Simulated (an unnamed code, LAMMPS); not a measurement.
# Site preference of a vacancy of O in glassy 44SiO2-56MgO (mol %) (83 atoms), part 3 of 3

At which site of glassy 44SiO2-56MgO (mol %) (83 atoms) does a vacancy of O cost least, and what about the site decides it?

unnamed code; Kohn-Sham DFT, revPBE, PAW (set soft_1), plane waves.

The cell: 15 Si, 19 Mg and 49 O. The quench rate of 30 K/ps is orders of magnitude faster than experiment. The starting topology of bonds comes from the classical model. Sampling is at Γ alone, for a cell whose shortest periodic width is 10 Å.

So far. Step 7 (Vacancy of O, site O40): The relaxation converged after 14 steps, 0.727 eV below its start, with a largest force component of 0.046 eV/Å.

## 8. Vacancy of O, site O53

The site has 3 bonded neighbours (MgSi2) at 1.83 Å on average. 

File input.yaml:

```yaml
crystal:
  lattice:
    - [10.10244, 0.0, 0.0]
    - [0.0, 10.10244, 0.0]
    - [0.0, 0.0, 10.10244]
  atoms:
    [... atom lines 1 to 49 left out ...]
    - { symbol: O, position: [0.62608, 0.21049, 0.56046] }
    - { symbol: O, position: [0.29506, 0.2871, 0.23488] }
    - { symbol: O, position: [0.4469, 0.6909, 0.40707] }
    - { symbol: O, position: [0.80092, 0.77114, 0.05143] }
    - { symbol: O, position: [0.53927, 0.73557, 0.70767] }
    - { symbol: O, position: [0.66463, 0.94118, 0.22115] }
    - { symbol: O, position: [0.15246, 0.01848, 0.15452] }
    [... atom lines 57 to 82 left out ...]
magnetization:
  spin_polarized: true
kpoints:
  mp_grid: { grid: [1, 1, 1] }
hamiltonian:
  xc: revpbe
  pseudopotentials: { kind: paw, paw: { folder: soft_1 } }
scf:
  occupations: { method: fermi_dirac, width: 0.025 }
  lower_state_search: "off"
output:
  forces: true
  eigenvalues: true
relax:
  f_tol: 0.05
  max_steps: 90
```

Started as:

```console
$ dft run input.yaml --threads 4 --pin off --max-ram 8192MiB --backend cpu --events-out ev --progress --plain --runs-dir out
```

Numbers of over 12 decimals in the logs are rounded to 6 here.

The program printed:

```text
[...]
Crystal: 82 atoms, lattice volume = 1031.048 Å³
Basis set: ecut = 420 eV, 20005 PW (Γ), exchange–correlation on 144×144×144 points (8 copies of the dense FFT grid, shifted against one another)
Bands: 352, of which v1, the nominal top of the filled ones, is band 269 counted from 1 (268 counted from 0)
Symmetry: 1 space group operations
[...]
k-points: 1
[...]
Starting moments: Σ|m| = 1.8 μB on 3 of 82 sites
[...]
SCF iter   1: F=—  HF=-73581.335040 eV  |F-HF|=—  |Δ(HF+E_count)|=         —  Δρ=5.00e-2 (↑4.78e-2 ↓5.00e-2)  dr2=1.04e2  dr2_m=8.50e-1  M=0.000 μB ∫|m|=0.290 μB  β_m=0.30  ethr=3.10e-3  ⟨swp⟩=6.0  Hψ=2918  notcnv=0  defer=24
[...]
SCF iter  12: F=-73556.000939 eV  HF=-73556.000936 eV  |F-HF|=2.70e-6  |Δ(HF+E_count)|=   6.05e-6  Δρ=6.53e-6 (↑6.53e-6 ↓6.24e-6)  dr2=1.02e-6  dr2_m=2.14e-7  M=0.000 μB ∫|m|=0.001 μB  ethr=3.47e-9  ⟨swp⟩=16.5  Hψ=3893  notcnv=0
[...]
SCF 1 converged in 12 iterations: F = -73556.000939 eV  dr2 = 1.02e-6
[...]
relax step   1: F+E_penalty+E_count = -73556.00093879 eV  Δ(F+E_penalty+E_count) = +0.000e0 eV  max|allowed force component| = 1.981e0 eV/Å  Δτ_max = 0.0000 Å  (12 SCF iters, dr2 threshold 6.25e-5 eV, accepted)
[... from here on, the SCF cycles and remarks between the steps are left out ...]
relax step   2: F+E_penalty+E_count = -73556.26480060 eV  Δ(F+E_penalty+E_count) = -2.639e-1 eV  max|allowed force component| = 7.108e-1 eV/Å  Δτ_max = 0.1488 Å  (6 SCF iters, dr2 threshold 1.00e-4 eV, accepted)
relax step   3: F+E_penalty+E_count = -73556.33015192 eV  Δ(F+E_penalty+E_count) = -6.535e-2 eV  max|allowed force component| = 2.478e-1 eV/Å  Δτ_max = 0.0759 Å  (6 SCF iters, dr2 threshold 3.16e-5 eV, accepted)
relax step   4: F+E_penalty+E_count = -73556.23298879 eV  Δ(F+E_penalty+E_count) = +9.716e-2 eV  max|allowed force component| = 4.017e-1 eV/Å  Δτ_max = 0.1535 Å  (8 SCF iters, dr2 threshold 7.46e-6 eV, rejected (line search))
relax step   5: F+E_penalty+E_count = -73556.36105932 eV  Δ(F+E_penalty+E_count) = -3.091e-2 eV  max|allowed force component| = 7.983e-2 eV/Å  Δτ_max = 0.0615 Å  (9 SCF iters, accepted)
relax step   6: F+E_penalty+E_count = -73556.34673807 eV  Δ(F+E_penalty+E_count) = +1.432e-2 eV  max|allowed force component| = 3.490e-1 eV/Å  Δτ_max = 0.1000 Å  (10 SCF iters, rejected (line search))
relax step   7: F+E_penalty+E_count = -73556.36661761 eV  Δ(F+E_penalty+E_count) = -5.558e-3 eV  max|allowed force component| = 6.493e-2 eV/Å  Δτ_max = 0.0500 Å  (9 SCF iters, accepted)
relax step   8: F+E_penalty+E_count = -73556.36687696 eV  Δ(F+E_penalty+E_count) = -2.593e-4 eV  max|allowed force component| = 7.331e-2 eV/Å  Δτ_max = 0.0303 Å  (8 SCF iters, accepted)
relax step   9: F+E_penalty+E_count = -73556.36743814 eV  Δ(F+E_penalty+E_count) = -5.612e-4 eV  max|allowed force component| = 7.654e-2 eV/Å  Δτ_max = 0.0221 Å  (5 SCF iters, dr2 threshold 3.56e-6 eV, accepted)
relax step  10: F+E_penalty+E_count = -73556.36785427 eV  Δ(F+E_penalty+E_count) = -4.161e-4 eV  max|allowed force component| = 2.261e-2 eV/Å  Δτ_max = 0.0116 Å  (5 SCF iters, dr2 threshold 5.86e-6 eV, accepted)
relax step  11: F+E_penalty+E_count = -73556.36785474 eV  Δ(F+E_penalty+E_count) = -4.741e-7 eV  max|allowed force component| = 2.257e-2 eV/Å  Δτ_max = 0.0000 Å  (4 SCF iters, accepted)
SCF converged after 4 iterations
Magnetization: 0.0000 μB (269.0000 up, 269.0000 down)
Absolute magnetization: 0.0000 μB (∫|ρ↑−ρ↓|, with the PAW one-centre terms)
[...]
Per-site moments (μB) at R_I (Å): [(-7.615559086923513e-10, 0.657718), (4.494621187723365e-11, 0.666182), (3.5781576174121844e-10, 0.662503), (2.305358464348754e-9, 0.666254), (2.0855763479929333e-9, 0.674920), [...]
Free energy (F): -73556.367855 eV
[...]
Internal energy: -73556.367855 eV  (E = F + TS)
E sigma→0 (E₀):  -73556.367855 eV
Fermi energy:    6.371154 eV
[...]
Σ components = -73556.367855   (vs F -73556.367855, Δ=0.00e0)
--- Forces (eV/Å), atoms counted from 1 ---
  atom   1  Si    -0.00067120    -0.00750353    -0.00214332
  atom   2  Si    -0.00128052     0.00276936    -0.00307374
  atom   3  Si     0.00282934     0.00775833     0.00283305
  atom   4  Si    -0.00264155     0.00192027     0.00004913
[...]
atom  82  O      0.00125892     0.00228788     0.00078396
  max |Σ_I F_I| component: 1.40e-4 eV/Å
--- Band table (eV) ---
[...]
--- Relaxed structure (11 steps of the walk, 9 accepted, 0 SCFs on fresh bases) ---
  F+E_penalty+E_count = -73556.36785474 eV   max|allowed force component| = 2.257e-2 eV/Å
  atoms:
    - { symbol: Si, position: [0.926870, 0.438028, 0.135936] }
    - { symbol: Si, position: [0.444465, 0.224930, 0.884181] }
    - { symbol: Si, position: [0.989781, 0.026474, 0.676340] }
    - { symbol: Si, position: [0.670130, 0.804103, 0.125703] }
[...]
- { symbol: O, position: [0.892316, 0.398574, 0.507252] }
```

Wall time 2.5 min (4 threads of Intel Xeon Platinum 8375C at 2.90GHz (Ice Lake), shared host); peak memory 2.1 GiB; 9.3 min of CPU time.

The relaxation converged after 11 steps, 0.367 eV below its start, with a largest force component of 0.023 eV/Å.

## 9. Vacancy of O, site O39

The site has 3 bonded neighbours (Mg2Si) at 1.97 Å on average. 

input.yaml, the sections that differ from step 8:

```yaml
crystal:
  lattice:
    - [10.10244, 0.0, 0.0]
    - [0.0, 10.10244, 0.0]
    - [0.0, 0.0, 10.10244]
  atoms:
    [... atom lines 1 to 35 left out ...]
    - { symbol: O, position: [0.9593, 0.58803, 0.19674] }
    - { symbol: O, position: [0.99112, 0.31727, 0.2239] }
    - { symbol: O, position: [0.39228, 0.08858, 0.95971] }
    - { symbol: O, position: [0.44177, 0.53448, 0.18685] }
    - { symbol: O, position: [0.63902, 0.95894, 0.78481] }
    - { symbol: O, position: [0.93888, 0.84809, 0.25848] }
    - { symbol: O, position: [0.2363, 0.76695, 0.16591] }
    [... atom lines 43 to 82 left out ...]
# magnetization, kpoints, hamiltonian, scf, output, relax: as in step 8
```

The program printed:

```text
[...]
Crystal: 82 atoms, lattice volume = 1031.048 Å³
Basis set: ecut = 420 eV, 20005 PW (Γ), exchange–correlation on 144×144×144 points (8 copies of the dense FFT grid, shifted against one another)
Bands: 352, of which v1, the nominal top of the filled ones, is band 269 counted from 1 (268 counted from 0)
Symmetry: 1 space group operations
[...]
k-points: 1
[...]
Starting moments: Σ|m| = 1.8 μB on 3 of 82 sites
[...]
SCF iter   1: F=—  HF=-73583.505720 eV  |F-HF|=—  |Δ(HF+E_count)|=         —  Δρ=5.18e-2 (↑4.74e-2 ↓5.18e-2)  dr2=1.07e2  dr2_m=1.60e0  M=0.000 μB ∫|m|=0.210 μB  β_m=0.30  ethr=3.10e-3  ⟨swp⟩=6.0  Hψ=3010  notcnv=0  defer=36
[...]
SCF iter  12: F=-73556.727417 eV  HF=-73556.727415 eV  |F-HF|=2.13e-6  |Δ(HF+E_count)|=   1.84e-6  Δρ=5.31e-6 (↑5.25e-6 ↓5.31e-6)  dr2=8.61e-7  dr2_m=1.04e-7  M=0.000 μB ∫|m|=0.000 μB  ethr=3.48e-9  ⟨swp⟩=18.5  Hψ=3750  notcnv=0
[...]
SCF 1 converged in 12 iterations: F = -73556.727417 eV  dr2 = 8.61e-7
[...]
relax step   1: F+E_penalty+E_count = -73556.72741737 eV  Δ(F+E_penalty+E_count) = +0.000e0 eV  max|allowed force component| = 1.897e0 eV/Å  Δτ_max = 0.0000 Å  (12 SCF iters, dr2 threshold 6.25e-5 eV, accepted)
[...]
relax step   2: F+E_penalty+E_count = -73556.94031750 eV  Δ(F+E_penalty+E_count) = -2.129e-1 eV  max|allowed force component| = 1.113e0 eV/Å  Δτ_max = 0.1056 Å  (6 SCF iters, dr2 threshold 1.00e-4 eV, accepted)
[...]
relax step   3: F+E_penalty+E_count = -73557.06128024 eV  Δ(F+E_penalty+E_count) = -1.210e-1 eV  max|allowed force component| = 2.231e-1 eV/Å  Δτ_max = 0.1040 Å  (6 SCF iters, dr2 threshold 7.74e-5 eV, accepted)
[...]
relax step   4: F+E_penalty+E_count = -73556.76829980 eV  Δ(F+E_penalty+E_count) = +2.930e-1 eV  max|allowed force component| = 4.973e-1 eV/Å  Δτ_max = 0.2000 Å  (9 SCF iters, dr2 threshold 3.11e-6 eV, rejected (line search))
[...]
relax step   5: F+E_penalty+E_count = -73557.07974602 eV  Δ(F+E_penalty+E_count) = -1.847e-2 eV  max|allowed force component| = 6.839e-2 eV/Å  Δτ_max = 0.0408 Å  (10 SCF iters, accepted)
[...]
relax step   6: F+E_penalty+E_count = -73557.06558898 eV  Δ(F+E_penalty+E_count) = +1.416e-2 eV  max|allowed force component| = 1.803e-1 eV/Å  Δτ_max = 0.1000 Å  (9 SCF iters, rejected (line search))
[...]
relax step   7: F+E_penalty+E_count = -73557.08320611 eV  Δ(F+E_penalty+E_count) = -3.460e-3 eV  max|allowed force component| = 3.648e-2 eV/Å  Δτ_max = 0.0230 Å  (9 SCF iters, accepted)
SCF converged after 9 iterations
Magnetization: 0.0000 μB (269.0000 up, 269.0000 down)
Absolute magnetization: 0.0000 μB (∫|ρ↑−ρ↓|, with the PAW one-centre terms)
[...]
Per-site moments (μB) at R_I (Å): [(-6.528177834459334e-10, 0.657280), (4.92606985921687e-10, 0.666742), (1.2604991972027002e-8, 0.693824), (-4.84257838189322e-11, 0.664832), (6.836260062934065e-10, 0.674162), [...]
Free energy (F): -73557.083206 eV
[...]
Internal energy: -73557.083206 eV  (E = F + TS)
E sigma→0 (E₀):  -73557.083206 eV
Fermi energy:    7.155524 eV
[...]
Σ components = -73557.083206   (vs F -73557.083206, Δ=0.00e0)
--- Forces (eV/Å), atoms counted from 1 ---
  atom   1  Si    -0.00376296     0.00346412     0.00327048
  atom   2  Si     0.00454127     0.00366911    -0.00879527
  atom   3  Si     0.01465347    -0.03647822     0.01546500
  atom   4  Si     0.00616584    -0.00343465    -0.00438403
[...]
atom  82  O      0.00369654    -0.01348272     0.00507412
  max |Σ_I F_I| component: 1.96e-4 eV/Å
--- Band table (eV) ---
[...]
--- Relaxed structure (7 steps of the walk, 5 accepted, 0 SCFs on fresh bases) ---
  F+E_penalty+E_count = -73557.08320611 eV   max|allowed force component| = 3.648e-2 eV/Å
  atoms:
    - { symbol: Si, position: [0.925902, 0.438537, 0.133175] }
    - { symbol: Si, position: [0.447404, 0.224604, 0.885912] }
    - { symbol: Si, position: [0.980092, 0.042750, 0.672192] }
    - { symbol: Si, position: [0.661517, 0.807708, 0.129863] }
[...]
- { symbol: O, position: [0.893866, 0.389600, 0.511835] }
```

It took 1.9 min on 4 threads; peak memory 2.1 GiB.

The relaxation converged after 7 steps, 0.356 eV below its start, with a largest force component of 0.036 eV/Å.

The surroundings of the place of the removed atom, after relaxation: 13 atoms, nearest first, with positions taken from that point. Atoms keep their numbers of the cell before the removal, where the removed atom was number 39.

```
atom      x      y      z  distance (Å)  bonds
 Si3   0.73  -1.00   0.70          1.42      3
Mg19  -1.35   1.73   0.41          2.23      4
Mg24   0.52   1.02  -2.01          2.31      4
 O70   0.69  -2.39  -0.47          2.53      3
 O83  -0.14   2.50  -0.92          2.67      4
 O59   0.18  -1.53   2.21          2.70      3
 O49   2.39  -1.03   0.96          2.78      3
 O75  -0.54   1.64   2.27          2.85      4
 O74  -0.87  -0.28  -2.71          2.85      3
 O50  -2.84   0.66  -0.42          2.95      3
 O63   2.45   0.45  -1.69          3.02      3
Mg32  -0.77  -2.21  -1.96          3.05      4
Mg21  -1.46  -0.41   2.74          3.13      5
```

The column of bonds counts only the pairs O-Mg within 2.43 Å, O-Si within 2.16 Å; other neighbours, such as metal atoms beside each other in a compound, aren't counted, and periodic images can show an atom twice.

The largest move is 0.19 Å, by Si3.

## 10. Vacancy of O, site O61

The site has 2 bonded neighbours (Si2) at 1.65 Å on average. 

Input and log are left out; they have the form of those shown for this kind of step.

The job ended after 1.7 min (4 threads of Intel Xeon Platinum 8375C at 2.90GHz (Ice Lake), shared host; peak memory 2.1 GiB; 6.6 min of CPU time).

The relaxation converged after 8 steps, 0.731 eV below its start, with a largest force component of 0.021 eV/Å.

The surroundings of the place of the removed atom, after relaxation: 13 atoms, nearest first, with positions taken from that point. Atoms keep their numbers of the cell before the removal, where the removed atom was number 61.

| atom | x | y | z | distance (Å) | bonds |
| --- | --- | --- | --- | --- | --- |
| Si10 | 0.67 | -0.43 | -1.15 | 1.40 | 3 |
| Si2 | 0.44 | 0.05 | 1.33 | 1.40 | 3 |
| O80 | -0.46 | 1.27 | 2.00 | 2.42 | 3 |
| O77 | -0.09 | 0.47 | -2.44 | 2.48 | 3 |
| O67 | 0.18 | -1.98 | -1.52 | 2.50 | 3 |
| O38 | -0.12 | -1.31 | 2.17 | 2.53 | 4 |
| O44 | 2.04 | 0.18 | 1.62 | 2.61 | 3 |
| O50 | 2.20 | -0.03 | -1.60 | 2.72 | 3 |
| Mg22 | -1.36 | 2.62 | 0.84 | 3.07 | 4 |
| O49 | -2.57 | -1.72 | -0.30 | 3.10 | 3 |
| O35 | 0.02 | 3.10 | -0.45 | 3.14 | 3 |
| Mg17 | -2.15 | -1.72 | 1.68 | 3.22 | 4 |
| Mg26 | -1.74 | -1.86 | -2.08 | 3.29 | 4 |

The column of bonds counts only the pairs O-Mg within 2.52 Å, O-Si within 2.12 Å; other neighbours, such as metal atoms beside each other in a compound, aren't counted, and periodic images can show an atom twice.

The largest move is 0.27 Å, by Si10.

## 11. The sites compared

All these cells hold the same atoms, so their energies can be compared with no chemical potential.

```
site  neighbours  mean distance (Å)  atoms within 6 Å  energy over the best site (eV)  before relaxation (eV)  gain on relaxing (eV)
 O68         Si2               1.64                72                            0.00                    0.20                   1.30
 O61         Si2               1.65                73                            0.69                    0.33                   0.73
 O39       Mg2Si               1.97                71                            0.74                    0.00                   0.36
 O40       Mg2Si               1.86                77                            0.79                    0.42                   0.73
 O75       Mg3Si               2.02                73                            1.42                    0.56                   0.24
 O53       MgSi2               1.83                71                            1.46                    0.73                   0.37
```

Neighbours are those of the relaxed host within 2.43 Å (O-Mg), 2.12 Å (O-Si); other pairs aren't counted.

## 12. What came out

The cheapest site is O68 (2 neighbours, Si2); the dearest, O53 (3 neighbours, MgSi2), costs 1.5 eV more. By coordination the energies over the best site are 0.00 to 0.69 eV with 2 neighbours, 0.74 to 1.46 eV with 3 neighbours and 1.42 eV with 4 neighbours. Relaxation changes the order: the best site before relaxing was O39.

Caveats: Defects are neutral and interact with their images. The reference ran with fermi-dirac smearing of 0.025 eV, but 6 of the 6 defect cells with fermi-dirac smearing of 0.025 eV, spin polarised. In a disordered cell the relaxation can also rearrange atoms far from the site. In the spin-polarised runs the search for a state of lower energy was switched off. Only 6 of the 49 O sites were tried; unless symmetry makes the others alike to these, a cheaper one may exist.

The DFT runs together took 14 min of wall time.

[Logs are printed without paths, hosts, clocks, repeated set-up lines and the standing remarks that a program may print on its own settings, such as how far it seeks lower states.]

[Hosts, paths, dates, database ids (printed as entryN), source tags and the programs' standing remarks are cut or masked in the printed files.]
